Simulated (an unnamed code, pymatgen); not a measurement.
## From a powder pattern to the unit cell

The list is the powder pattern of one crystalline phase, taken with Cu Kα1 X-rays, λ = 1.54056 Å. It contains Mn and Ti. Its calculated density is 7.71 g/cm³.

The pattern is calculated, not measured: kinematic powder X-ray diffraction, neutral independent atoms without anomalous dispersion, Lorentz-polarisation factor of an unpolarised beam without monochromator (pymatgen; no thermal factor). Listed are lines of intensity 1 or more between 5° and 120°.

2θ in degrees (relative intensity): 45.104 (100), 65.692 (15), 83.254 (28), 100.179 (10), 118.092 (19)

Find the lattice, the cell and the symmetry.

Take 1/d² = (2 sin θ/λ)² for each line. The values are whole multiples N of one number, 0.030988 Å⁻², so the metric is cubic with N = h² + k² + l².

| 2θ (°) | 1/d² (Å⁻²) | N | hkl | a = d√N (Å) |
| --- | --- | --- | --- | --- |
| 45.104 | 0.24790 | 8 | 220 | 5.6807 |
| 65.692 | 0.49581 | 16 | 400 | 5.6807 |
| 83.254 | 0.74371 | 24 | 422 | 5.6807 |
| 100.179 | 0.99162 | 32 | 440 | 5.6807 |
| 118.092 | 1.23952 | 40 | 620 | 5.6807 |

Cell: a = 5.6807 Å; volume 183.3 Å³.

A caution: the listed lines alone also index on a primitive cell 4 times smaller. The lines that need the cell above are too weak to be listed or lie outside the range, so it follows only from the chemistry or from better data.

In the true cell: All indices obey h, k, l all odd or all even, so the lattice is face-centred (F). The space group sets no further condition on zones or rows. Absences alone leave F23, Fm-3, F432, F-43m and Fm-3m; intensities must choose among them. The listed lines don't settle it: they also obey conditions that the true group lacks (for one, 0kl: k+l=4n; hhl: l=2n), since the lines that break them are weak, overlapped or out of range. Groups such as Fd-3c, F-43c, Fm-3c, Fd-3, Fd-3m, F4_132, Ia-3d and I-43d, each with conditions of its own, can't be excluded from this list.

The cell's mass is ρV/1.6605 = 851 u, which 4 × TiMn3 (212.68 u each) matches.

The pattern was computed from this structure, TiMn₃, Fm-3m (no. 225):

```
site  atom    x    y    z
  8c    Mn  1/4  1/4  3/4
  4b    Mn  1/2    0    0
  4a    Ti    0    0    0
```

The structure is made up (other elements in a known structure type) and was relaxed with DFT (PBEsol) in that symmetry; it need not be stable.

Measured cost of the runs behind these results (TiMn3), all on 4 threads of AMD EPYC 9R14 (Zen 4), shared host:

| program | run | level | atoms | k-mesh | cutoff | wall time |
| --- | --- | --- | --- | --- | --- | --- |
| pymatgen | X-ray powder pattern | – | – | – | – | 1.3 s |
| unnamed code | cell relaxation | PBEsol, spin-polarised | 4 | 8×8×8 | 420 eV | 12 s |

[Logs are printed without paths, hosts, clocks, repeated set-up lines and the standing remarks that a program may print on its own settings, such as how far it seeks lower states.]

[A formula made up here can match a known compound.]
